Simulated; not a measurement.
# Sn4SeS7 (Se on 12 % of the S sites, one arrangement): unfolded bands, part 2 of 3

Aim: the bands of Sn4SeS7 (Se on 12 % of the S sites, one arrangement) unfolded onto the small cell's zone, to see what the second element does to them. Spin–orbit coupling is left out of the bands unless a step names it.

DFT, PBE, plane-wave PAW, default files, scalar-relativistic.

So far: Starting point; Relaxing the atoms; Unfolding onto the small cell.

The structure was built from a prototype and need not be the compound's stable phase.

## (3) Unfolding onto the small cell (continued)

A(k,E), total over k along the path and E. Zero: valence-band maximum.

Ten even steps from '_' (0.01 eV⁻¹) to '@' (3.96 eV⁻¹), each cell a mean:
```
++====..__::==----________==----++++::..====....::--------..
..--......____....__________====::::++**::::------::::----++
__::--::::----..______________::________::..______::..______
--..____________________________--------..__________________
____::______________________--..____::----::____________..--
__::..::..______________::::__::......____..--________..::__
--..____..--------------________::..__________--::..::..____
________________________________________________..::..______
____________________________________________________________
@@##****==----..________..--==**@@@@##**++--::..____..::++++
##**..__::--::--::____::::..**==##%%%%**##==..==++****==::..
__--**::____::::==****----++..==____::__::**%%--....________
____::==--::..________::==__..::____..------::++**++==..____
____....--==****==--..--____==____________....____..::--..__
______::________::++##====**..______________::________::--::
________--::....----..----..__________________::..______==##
____________::..____________________..::--..____::::::--::__
____________________________________::____::::______________
--------..________________::------::__________::____________
________..--....________::..__________________..::__________
____________..::::------__________________________----------
____________________________________________________________
```
Columns: k along the path (Å⁻¹) from 0 to 4.80 (not evenly spaced); rows upwards: E (eV) from -8.07 to 5.77.

Peaks of A(k,E) at the labelled points: for each region the eleven nearest the zero at most, each over 6 % of that point's highest, and the highest may be left out; weight and spread sum the levels within three half widths or 0.3 eV, so near peaks share levels. Peaks of the spectral function, the first 40 of 47 rows:

| point | weight on | E (eV) | A (1/eV) | weight near the peak | rms spread of levels (eV) |
| --- | --- | --- | --- | --- | --- |
| Γ | total | -5.85 | 3.909 | 0.981 | 0 |
| Γ | total | -0.63 | 6.733 | 2.673 | 0.113 |
| Γ | total | -0.43 | 4.262 | 3.345 | 0.184 |
| Γ | total | -0.27 | 5.254 | 2.842 | 0.144 |
| Γ | total | -0.05 | 5.145 | 2.271 | 0.103 |
| Γ | total | 1.77 | 3.715 | 1 | 0.044 |
| Γ | total | 3.61 | 3.899 | 0.983 | 0 |
| Γ | total | 5.35 | 7.616 | 1.985 | 0.015 |
| M | total | -6.89 | 3.878 | 0.998 | 0.032 |
| M | total | -4.37 | 3.947 | 0.993 | 0 |
| M | total | -2.87 | 4.177 | 0.987 | 0 |
| M | total | -2.55 | 3.923 | 0.994 | 0.051 |
| M | total | -1.19 | 3.939 | 0.973 | 0 |
| M | total | -0.43 | 1.953 | 1.013 | 0.161 |
| M | total | -0.15 | 2.246 | 0.96 | 0.138 |
| M | total | 1.63 | 3.65 | 0.989 | 0.046 |
| M | total | 4.31 | 3.884 | 0.994 | 0.032 |
| M | total | 5.77 | 4.75 | 1.931 | 0.073 |
| M | total | 5.89 | 4.776 | 1.931 | 0.073 |
| K | total | -7.19 | 3.972 | 0.998 | 0 |
| K | total | -3.57 | 7.068 | 2.159 | 0.085 |
| K | total | -3.23 | 4.072 | 1.13 | 0.067 |
| K | total | -1.55 | 7.115 | 1.957 | 0.031 |
| K | total | 1.75 | 3.909 | 0.988 | 0 |
| A | total | -4.73 | 3.889 | 0.988 | 0.016 |
| A | total | -2.09 | 3.896 | 0.991 | 0.03 |
| A | total | -0.77 | 6.467 | 1.953 | 0.048 |
| A | total | -0.35 | 3.312 | 2.008 | 0.13 |
| A | total | -0.09 | 5.153 | 2.008 | 0.13 |
| A | total | 3.05 | 3.994 | 0.981 | 0 |
| A | total | 3.65 | 3.984 | 0.986 | 0 |
| A | total | 5.05 | 7.822 | 1.981 | 0.026 |
| L | total | -7.07 | 3.863 | 0.998 | 0.032 |
| L | total | -4.87 | 3.906 | 0.997 | 0.018 |
| L | total | -2.33 | 3.883 | 1 | 0.057 |
| L | total | -1.87 | 4.036 | 0.988 | 0.016 |
| L | total | -0.81 | 5.445 | 1.924 | 0.069 |
| L | total | -0.11 | 0.379 | 0.068 | 0.064 |
| L | total | 1.31 | 3.922 | 0.994 | 0.011 |
| L | total | 4.53 | 3.885 | 0.99 | 0.03 |

Edge weights, by row:

| state (among the solved points) | E (eV) | k1 | k2 | k3 | weight |
| --- | --- | --- | --- | --- | --- |
| valence top | 0.01 | 0.0667 | 0.0667 | 0 | 0.947 |
| valence top | 0.01 | 0.5667 | 0.5667 | 0.5 | 0.021 |
| valence top | 0.01 | 0.5667 | 0.0667 | 0 | 0.016 |
| valence top | 0.01 | 0.0667 | 0.5667 | 0.5 | 0.016 |
| conduction bottom | 1.236 | 0.5 | 0.5 | 0.625 | 0.497 |
| conduction bottom | 1.236 | 0 | 0.5 | 0.625 | 0.497 |

The DOS has structure finer than the step of the table below, so its rows give means over 1 eV, whole bins alone (the curve runs from -22.9 to 5.50 eV). Peaks (eV: height): total -21.0: 171; S 3p -2.2: 8.08, -1.9: 6.26, -0.9: 12.7, -0.5: 14.7; S 3s -12.0: 7.24, -11.3: 16.2; Sn 5p -12.0: 2.63, -2.3: 2.25, 4.5: 2.95, 5.1: 8.22; Sn 5s -6.9: 4.53, -6.2: 2.36, 2.0: 2.61, 2.6: 2.43.

DOS against E, zero at the valence-band maximum; means over each step; 7 of 8 lines; values in states/eV/cell:

| E (eV) | total | S 3p | S 3s | Sn 5p | Sn 5s | Se 4p | Se 4s |
| --- | --- | --- | --- | --- | --- | --- | --- |
| -22 | 0 | 0 | 0 | 0 | 0 | 0 | 0 |
| -21 | 40.0 | 0.0978 | 0.0730 | 0.0137 | 0.00190 | 0.0119 | 0.00855 |
| -20 | 0 | 0 | 0 | 0 | 0 | 0 | 0 |
| -19 | 0 | 0 | 0 | 0 | 0 | 0 | 0 |
| -18 | 0 | 0 | 0 | 0 | 0 | 0 | 0 |
| -17 | 0 | 0 | 0 | 0 | 0 | 0 | 0 |
| -16 | 0 | 0 | 0 | 0 | 0 | 0 | 0 |
| -15 | 0 | 0 | 0 | 0 | 0 | 0 | 0 |
| -14 | 0.675 | 0.0257 | 0.349 | 0.0377 | 0.204 | 0.00410 | 0.0531 |
| -13 | 3.14 | 0.127 | 1.63 | 0.514 | 0.576 | 0.0195 | 0.265 |
| -12 | 6.71 | 0.0979 | 4.19 | 1.36 | 0.209 | 0.0149 | 0.800 |
| -11 | 5.47 | 0.0447 | 4.29 | 0.483 | 0.121 | 0.00748 | 0.452 |
| -10 | 0 | 0 | 0 | 0 | 0 | 0 | 0 |
| -9 | 0 | 0 | 0 | 0 | 0 | 0 | 0 |
| -8 | 0 | 0 | 0 | 0 | 0 | 0 | 0 |
| -7 | 3.80 | 1.28 | 0.275 | 0.00837 | 2.01 | 0.154 | 0.0402 |
| -6 | 3.26 | 1.10 | 0.620 | 0.0109 | 1.28 | 0.147 | 0.0770 |
| -5 | 1.93 | 0.854 | 0.300 | 0.324 | 0.289 | 0.111 | 0.0332 |
| -4 | 5.81 | 3.38 | 0.231 | 1.68 | 0.0218 | 0.389 | 0.0294 |
| -3 | 7.55 | 4.90 | 0.230 | 1.64 | 0.0930 | 0.565 | 0.0278 |
| -2 | 8.00 | 5.61 | 0.198 | 1.30 | 0.0596 | 0.705 | 0.0238 |
| -1 | 11.7 | 9.56 | 0.131 | 0.550 | 0.0670 | 1.16 | 0.0181 |
| 0 | 5.96 | 4.68 | 0.0234 | 0.0569 | 0.00815 | 1.09 | 0.00745 |
| 1 | 0.492 | 0.227 | 0.00855 | 0.00768 | 0.177 | 0.0364 | 0.00105 |
| 2 | 4.96 | 2.43 | 0.0446 | 0.150 | 1.70 | 0.380 | 0.00460 |
| 3 | 2.56 | 1.20 | 0.0470 | 0.103 | 0.909 | 0.207 | 0.00381 |
| 4 | 1.38 | 0.156 | 0.192 | 0.793 | 0.00752 | 0.0313 | 0.0200 |
| 5 | 7.76 | 1.43 | 0.582 | 4.35 | 0.0292 | 0.274 | 0.0705 |

Simulated valence spectra by photon energy, shown to 13 eV, since a deeper line would dwarf them at some energies; the 100 % can be that line's tail at the edge; this run's widths, added to any smearing of the DOS itself: Gaussian 0.1 eV, Lorentzian 0.2 eV. The intensity by binding energy, zero at the valence-band maximum; values in % of the maximum within 13 eV:

| binding energy (eV) | 21.2 eV | 100 eV | 150 eV | 1486.7 eV | 8047.8 eV |
| --- | --- | --- | --- | --- | --- |
| -1.0 | 2.13 | 2.05 | 2.04 | 0.922 | 0.423 |
| -0.5 | 4.92 | 4.53 | 4.54 | 1.97 | 0.854 |
| 0.0 | 41.4 | 33.9 | 34.4 | 15.6 | 6.57 |
| 0.5 | 99.6 | 99.7 | 99.7 | 35.6 | 12.6 |
| 1.0 | 85.7 | 88.0 | 88.0 | 32.0 | 13.2 |
| 1.5 | 50.9 | 49.6 | 49.8 | 19.6 | 8.95 |
| 2.0 | 51.7 | 50.2 | 50.5 | 21.5 | 12.0 |
| 2.5 | 55.0 | 52.6 | 53.0 | 23.9 | 14.4 |
| 3.0 | 54.8 | 52.0 | 52.4 | 24.1 | 15.3 |
| 3.5 | 33.7 | 32.4 | 32.7 | 16.4 | 11.2 |
| 4.0 | 37.7 | 34.7 | 35.0 | 18.1 | 12.5 |
| 4.5 | 26.1 | 23.9 | 24.2 | 13.4 | 9.93 |
| 5.0 | 7.41 | 9.86 | 10.0 | 7.30 | 7.89 |
| 5.5 | 9.33 | 16.5 | 16.9 | 13.9 | 17.6 |
| 6.0 | 9.48 | 16.8 | 17.2 | 15.1 | 21.2 |
| 6.5 | 9.31 | 15.6 | 16.0 | 14.4 | 21.9 |
| 7.0 | 15.7 | 25.1 | 25.8 | 23.4 | 38.5 |
| 7.5 | 1.73 | 2.84 | 2.85 | 2.67 | 3.86 |
| 8.0 | 0.684 | 1.26 | 1.21 | 1.24 | 1.41 |
| 8.5 | 0.436 | 0.973 | 0.909 | 1.02 | 1.00 |
| 9.0 | 0.321 | 0.946 | 0.873 | 1.06 | 0.959 |
| 9.5 | 0.254 | 1.10 | 1.02 | 1.28 | 1.15 |
| 10.0 | 0.209 | 1.56 | 1.48 | 1.87 | 1.71 |
| 10.5 | - | 3.12 | 3.05 | 3.73 | 3.55 |
| 11.0 | - | 18.4 | 18.5 | 21.5 | 20.9 |
| 11.5 | - | 69.5 | 70.4 | 82.9 | 84.7 |
| 12.0 | - | 48.0 | 49.2 | 59.4 | 64.2 |
| 12.5 | - | 23.4 | 24.0 | 29.3 | 33.6 |

Maxima picked by a test of local sharpness, so broad peaks and shoulders can be missing; peaks within 0.45 eV of a curve's cut are left out. Valence peaks, by row, the first 40 of 66 rows:

| photon energy (eV) | binding energy (eV) | height (% of the maximum within 13 eV) | main shell | its share (%) |
| --- | --- | --- | --- | --- |
| 21.2 | 6.872 | 18.05 | S 3p | 80.27 |
| 21.2 | 6.172 | 11.42 | S 3p | 78.52 |
| 21.2 | 5.722 | 11.22 | S 3p | 77.91 |
| 21.2 | 4.172 | 37.89 | S 3p | 65.28 |
| 21.2 | 4.022 | 37.84 | S 3p | 66.25 |
| 21.2 | 3.572 | 34.21 | S 3p | 68.94 |
| 21.2 | 2.872 | 57.79 | S 3p | 71.26 |
| 21.2 | 2.272 | 63.82 | S 3p | 71.73 |
| 21.2 | 1.872 | 51.91 | S 3p | 74.5 |
| 21.2 | 0.8222 | 95.28 | S 3p | 78.61 |
| 21.2 | 0.4722 | 100 | S 3p | 78.63 |
| 100 | 20.97 | 1153 | Sn 4d | 99.74 |
| 100 | 12.57 | 24.29 | S 3s | 77.89 |
| 100 | 11.92 | 51.46 | S 3s | 84.9 |
| 100 | 11.32 | 85.65 | S 3s | 89.21 |
| 100 | 6.872 | 29.37 | S 3p | 60.05 |
| 100 | 6.172 | 20.47 | S 3p | 53.3 |
| 100 | 5.672 | 19.46 | S 3p | 54.52 |
| 100 | 4.022 | 34.78 | S 3p | 87.7 |
| 100 | 3.572 | 32.8 | S 3p | 87.5 |
| 100 | 2.872 | 55.1 | S 3p | 90.96 |
| 100 | 2.272 | 61.05 | S 3p | 91.24 |
| 100 | 1.872 | 50.81 | S 3p | 92.61 |
| 100 | 0.8222 | 96.02 | S 3p | 94.91 |
| 100 | 0.4722 | 100 | S 3p | 95.68 |
| 150 | 20.97 | 315.3 | Sn 4d | 99.05 |
| 150 | 12.57 | 24.88 | S 3s | 77.52 |
| 150 | 11.92 | 52.64 | S 3s | 84.59 |
| 150 | 11.32 | 86.44 | S 3s | 90.11 |
| 150 | 6.872 | 30.24 | S 3p | 57.9 |
| 150 | 6.172 | 21.03 | S 3p | 51.51 |
| 150 | 5.672 | 19.87 | S 3p | 53.03 |
| 150 | 4.022 | 35.09 | S 3p | 86.29 |
| 150 | 3.572 | 33.04 | S 3p | 86.26 |
| 150 | 2.872 | 55.5 | S 3p | 89.65 |
| 150 | 2.272 | 61.5 | S 3p | 89.94 |
| 150 | 1.872 | 51.05 | S 3p | 91.51 |
| 150 | 0.8222 | 96.06 | S 3p | 94.2 |
| 150 | 0.4722 | 100 | S 3p | 95 |
| 1487 | 20.97 | 2549 | Sn 4d | 99.92 |

The intensity has structure finer than the step of the table below, so its rows give means over 2 eV, whole bins alone (the curve runs from -22.9 to 1.40 eV). Peaks (eV: height): S K-beta -0.7: 99.9; S K-beta, E along x -6.9: 20.8, -0.8: 89.7; S K-beta, E along y -6.9: 20.8, -0.8: 89.8; S K-beta, E along z -0.6: 121; S L2,3 -11.3: 96.9.

Shapes are the site's partial DOS without matrix elements, which overweights lines from ligand s bands. Table of intensity by emission energy less the core level's binding energy, zero at the valence-band maximum; means over each step; 7 of 10 lines; values in % of the unpolarised maximum:

| emission energy less the core level's binding energy (eV) | S K-beta | S K-beta, E along x | S K-beta, E along y | S K-beta, E along z | S L2,3 | Se K-beta valence | Se K-beta valence, E along x |
| --- | --- | --- | --- | --- | --- | --- | --- |
| -20 | 0.365 | 0.367 | 0.368 | 0.360 | 0.119 | 1.07 | 1.04 |
| -18 | 0.169 | 0.164 | 0.164 | 0.178 | 0.0238 | 1.10 | 1.07 |
| -16 | 0.230 | 0.217 | 0.217 | 0.255 | 0.0573 | 1.50 | 1.42 |
| -14 | 0.758 | 0.549 | 0.549 | 1.18 | 4.78 | 2.60 | 2.34 |
| -12 | 1.42 | 1.18 | 1.18 | 1.89 | 39.1 | 3.91 | 3.65 |
| -10 | 0.889 | 0.902 | 0.902 | 0.861 | 0.928 | 5.16 | 5.13 |
| -8 | 4.18 | 5.23 | 5.23 | 2.09 | 0.316 | 11.7 | 12.1 |
| -6 | 13.9 | 13.8 | 13.8 | 14.0 | 4.49 | 25.6 | 24.8 |
| -4 | 34.6 | 36.7 | 36.8 | 30.4 | 1.89 | 50.1 | 50.1 |
| -2 | 66.7 | 64.5 | 64.5 | 71.0 | 1.64 | 84.4 | 82.7 |
| 0 | 52.7 | 47.0 | 47.0 | 64.1 | 0.404 | 77.9 | 75.7 |

Window up to 5.5 eV. Shell moments, by row:

| element | shell | occupied states an atom | centre of occupied part (eV) | rms width of occupied part (eV) | centre up to the window's top (eV) | rms width up to the window's top (eV) |
| --- | --- | --- | --- | --- | --- | --- |
| Sn | 5s | 1.236 | -7.662 | 2.988 | -4.051 | 5.346 |
| Sn | 5p | 1.995 | -5.73 | 4.312 | -1.251 | 6.202 |
| Sn | 4d | 9.998 | -20.91 | 1.116 | -20.91 | 1.145 |
| S | 3s | 1.792 | -10.76 | 2.934 | -9.735 | 4.777 |
| S | 3p | 4.536 | -2.359 | 2.267 | -1.541 | 2.907 |
| Se | 4s | 1.835 | -10.98 | 2.815 | -10.15 | 4.448 |
| Se | 4p | 4.38 | -2.113 | 2.309 | -1.161 | 2.981 |

Shapes are the site's partial DOS without matrix elements, which overweights lines from ligand s bands. Emission peaks, by row:

| line | energy (eV) | height (%) |
| --- | --- | --- |
| S K-beta | -6.822 | 16.08 |
| S K-beta | -2.222 | 64.45 |
| S K-beta | -0.7222 | 100 |
| S K-beta, E along x | -6.872 | 20.93 |
| S K-beta, E along x | -2.272 | 65.28 |
| S K-beta, E along x | -0.7722 | 89.75 |
| S K-beta, E along y | -6.872 | 20.94 |
| S K-beta, E along y | -2.272 | 65.23 |
| S K-beta, E along y | -0.7722 | 89.88 |
| S K-beta, E along z | -5.622 | 20.99 |
| S K-beta, E along z | -0.6222 | 121.6 |
| S L2,3 | -13.17 | 15.6 |
| S L2,3 | -12.57 | 21.32 |
| S L2,3 | -11.92 | 52.04 |
| S L2,3 | -11.32 | 100 |
| S L2,3 | -6.172 | 5.977 |
| S L2,3 | -5.672 | 6.897 |
| Se K-beta valence | -0.7722 | 100 |
| Se K-beta valence, E along x | -0.7722 | 96.99 |
| Se K-beta valence, E along y | -0.7722 | 97.26 |
| Se K-beta valence, E along z | -0.7722 | 105.7 |
| Se L3-N1 | -11.67 | 100 |
| Se L3-N1 | -6.122 | 9.929 |

Broadened DOS, unweighted empty DOS against E, zero at the valence-band maximum; read off at these points:

| E (eV) | broadened DOS, unweighted empty DOS (states/eV/cell) |
| --- | --- |
| -0.95 | 0 |
| -0.65 | 0 |
| -0.35 | 0 |
| -0.15 | 0 |
| -0.05 | 0 |
| 0.15 | 0 |
| 0.45 | 6.1e-4 |
| 0.75 | 0.0371 |
| 1.05 | 0.436 |
| 1.25 | 1.03 |
| 1.55 | 2.43 |
| 1.85 | 5.05 |
| 2.15 | 5.77 |
| 2.45 | 5.84 |
| 2.75 | 4.61 |
| 2.95 | 2.48 |
| 3.25 | 0.450 |
| 3.55 | 0.232 |
| 3.85 | 0.337 |
| 4.15 | 1.66 |
| 4.35 | 3.22 |
| 4.65 | 4.78 |
| 4.95 | 8.22 |

Valence density in the ac plane of the conventional cell at fractional y = 0.500, with atoms of Sn and S and Se within 0.2 Å of it. It is the smooth field of the valence electrons, not physical close to the nuclei.

Ten steps, logarithmic in the rise over the least value, from '0' (0 e/Å³) to '9' (32 e/Å³), each cell a mean:
```
000110000112211000001100011222100
000000001223221000000000112332100
000000012323310000000001122232100
000000123113210000000001221231000
000000122122100000000012322321000
000001233321000000000112333210000
000011232210000000001122322100000
011111221100000000111122210000000
122211110000000012222111000000000
454311000000000134542100000000002
775210000000001367631000000000024
874100000000013688520000000000147
752000000000024776310000000001367
420000000000125653100000000001466
100000000011123321000000000112343
000000001111112110000000011111211
000000122221110000000001222211100
000001244321000000000012333210000
000013786311000000000123232100000
000137995210000000001231232100000
001258973100000000002322321000000
001257631000000000012333210000000
001233210000000000012222100000000
001121100001110000011211000111100
```
Columns run along a (11.8 Å), rows up along c (8.7 Å), edges of the conventional cell, whose origin can differ from the input's. Atoms in or near the plane, at fractional coordinates: Sn at (0.50, 0.50), Sn at (0.00, 0.50), S at (0.29, 0.83), S at (0.79, 0.83), S at (0.71, 0.17), Se at (0.19, 0.17).

Electrostatic potential energy in the ac plane of the conventional cell at fractional y = 0.500, with atoms of Sn and S and Se within 0.2 Å of it. With pseudopotentials it is smooth inside the atoms' cores, unlike the true potential.

Ten even steps from '0' (-28 eV) to '9' (13 eV), each cell a mean:
```
998889999875579999999999998656899
999999998620269999999999874114899
999999985000279999999999720005999
999999860110599999999998302027999
999999720103899999999985011169999
999998610038999999999873001699999
998888633589999999888874247999999
876677778999999998767777789999999
644468899999999875445788999999998
565468999999998646745799999999985
997479999999986489946899999999856
995689999999974899747999999998559
965899999999856998478999999986489
557999999998747974689999999985488
589999999988644447899999999875444
899999998788755678999999988876556
999999864468777899999999756787788
999998544368889999999985103788899
999974565478999999999840003899999
999855764589999999998402116899999
999646654899999999997101058999999
998445447999999999985000489999999
997434588999999999985236899999999
998667899998889999987788999888999
```
Columns run along a (11.8 Å; values clipped at the 3rd and 97th percentile), rows up along c (8.7 Å), edges of the conventional cell, whose origin can differ from the input's. Atoms in or near the plane, at fractional coordinates: Sn at (0.50, 0.50), Sn at (0.00, 0.50), S at (0.29, 0.83), S at (0.79, 0.83), S at (0.71, 0.17), Se at (0.19, 0.17).

ELF in the ac plane of the conventional cell at fractional y = 0.500, with atoms of Sn and S and Se within 0.2 Å of it. It is the smooth field of the valence electrons, not physical close to the nuclei.

Values, 13 rows by 16 columns, each cell a mean:
```
0.25 0.47 0.32 0.19 0.55 0.77 0.84 0.36 0.15 0.42 0.32 0.19 0.55 0.77 0.82 0.30
0.05 0.06 0.08 0.49 0.53 0.55 0.84 0.18 0.03 0.05 0.08 0.50 0.53 0.55 0.82 0.16
0.03 0.04 0.29 0.70 0.34 0.81 0.47 0.03 0.02 0.04 0.30 0.70 0.34 0.81 0.46 0.03
0.09 0.17 0.56 0.84 0.84 0.56 0.06 0.04 0.10 0.17 0.57 0.84 0.84 0.56 0.06 0.04
0.22 0.25 0.49 0.66 0.43 0.06 0.04 0.14 0.22 0.25 0.50 0.66 0.43 0.06 0.04 0.14
0.09 0.20 0.23 0.11 0.02 0.02 0.11 0.21 0.08 0.20 0.22 0.11 0.02 0.02 0.11 0.21
0.06 0.21 0.07 0.01 0.01 0.07 0.21 0.08 0.06 0.21 0.07 0.01 0.01 0.06 0.20 0.08
0.21 0.13 0.03 0.07 0.26 0.35 0.25 0.14 0.22 0.12 0.03 0.03 0.17 0.29 0.24 0.14
0.13 0.05 0.12 0.58 0.74 0.63 0.29 0.22 0.13 0.04 0.06 0.47 0.74 0.65 0.28 0.21
0.04 0.10 0.65 0.74 0.73 0.58 0.18 0.08 0.04 0.05 0.54 0.82 0.79 0.66 0.19 0.08
0.04 0.55 0.71 0.32 0.62 0.28 0.04 0.02 0.02 0.40 0.85 0.27 0.63 0.37 0.04 0.02
0.21 0.79 0.59 0.59 0.45 0.10 0.09 0.07 0.10 0.76 0.71 0.56 0.54 0.11 0.08 0.06
0.34 0.77 0.72 0.48 0.20 0.39 0.56 0.30 0.20 0.77 0.78 0.55 0.21 0.38 0.54 0.25
```
Columns run along a (11.8 Å), rows up along c (8.7 Å), edges of the conventional cell, whose origin can differ from the input's. Atoms in or near the plane, at fractional coordinates: Sn at (0.50, 0.50), Sn at (0.00, 0.50), S at (0.29, 0.83), S at (0.79, 0.83), S at (0.71, 0.17), Se at (0.19, 0.17).

The spectra weight each projected shell by its atomic cross section (Dirac–Hartree–Slater) and angular factor, for unpolarised light with the analyser at 60° from the beam. Broadening, on top of any smearing of the DOS itself: a Gaussian of 0.1 eV and a Lorentzian of 0.2 eV plus 0 times the binding energy (full widths), Fermi edge at 20 K. Curves are cut 10 eV under the photon energy, above any shell that the free atom's threshold puts out of reach, or at the lower edge of the window: 10.3 eV at 21.2 eV, 22.9 eV at 100 eV, 22.9 eV at 150 eV, 22.9 eV at 1486.7 eV and 22.9 eV at 8047.8 eV. Dipole terms alone, which is rough above 3 keV; no background, satellites or final-state effects.

How the area divides among the shells (%):

| shell | 21.2 eV | 100 eV | 150 eV | 1486.7 eV | 8047.8 eV |
| --- | --- | --- | --- | --- | --- |
| Sn 5s | 0.1 | 1.1 | 2.2 | 1.8 | 10.6 |
| Sn 5p | 7.8 | 0.6 | 1.2 | 1.7 | 5.4 |
| Sn 4d | 0.0 | 57.4 | 26.5 | 82.0 | 56.7 |
| S 3s | 0.0 | 10.6 | 18.4 | 7.2 | 16.9 |
| S 3p | 73.1 | 28.6 | 48.2 | 4.5 | 2.2 |
| Se 4s | 0.0 | 0.9 | 1.6 | 1.2 | 5.5 |
| Se 4p | 19.1 | 0.8 | 1.9 | 1.7 | 2.8 |

Cross sections used, in Mb an electron:

| shell | 21.2 eV | 100 eV | 150 eV | 1486.7 eV | 8047.8 eV |
| --- | --- | --- | --- | --- | --- |
| Sn 5s | 0.0091 | 0.032 | 0.020 | 6.1e-4 | 2.4e-5 |
| Sn 5p | 0.64 | 0.012 | 0.0077 | 3.7e-4 | 7.9e-6 |
| Sn 4d | - | 0.20 | 0.036 | 0.0037 | 1.7e-5 |
| S 3s | - | 0.12 | 0.067 | 9.8e-4 | 1.5e-5 |
| S 3p | 1.1 | 0.13 | 0.071 | 2.5e-4 | 8.4e-7 |
| Se 4s | - | 0.065 | 0.040 | 0.0011 | 3.3e-5 |
| Se 4p | 2.0 | 0.027 | 0.021 | 6.9e-4 | 7.5e-6 |

Wall times in the study that this comes from, which may hold more runs than are used here (PBE, Sn4SeS7, 12 atoms, k-mesh 4×4×4, cutoff 420 eV), all on 8 threads of AMD EPYC 7B13 (Zen 3), shared host:

| run | wall time |
| --- | --- |
| relaxation of atoms | 13 s |
| SCF, states at listed k-points, fields at the nuclei and DOS | 17 s |

[end of part 2 of 3]

[Logs are printed without paths, hosts, clocks, repeated set-up lines and the standing remarks that a program may print on its own settings, such as how far it seeks lower states.]

[Hosts, paths, dates, database ids (printed as entryN), source tags and the programs' standing remarks are cut or masked in the printed files.]

[Maps of the electrostatic potential energy from the program leave out the sawtooth potential of an applied field or a dipole correction, so their vacuum need not be flat; work functions include it.]
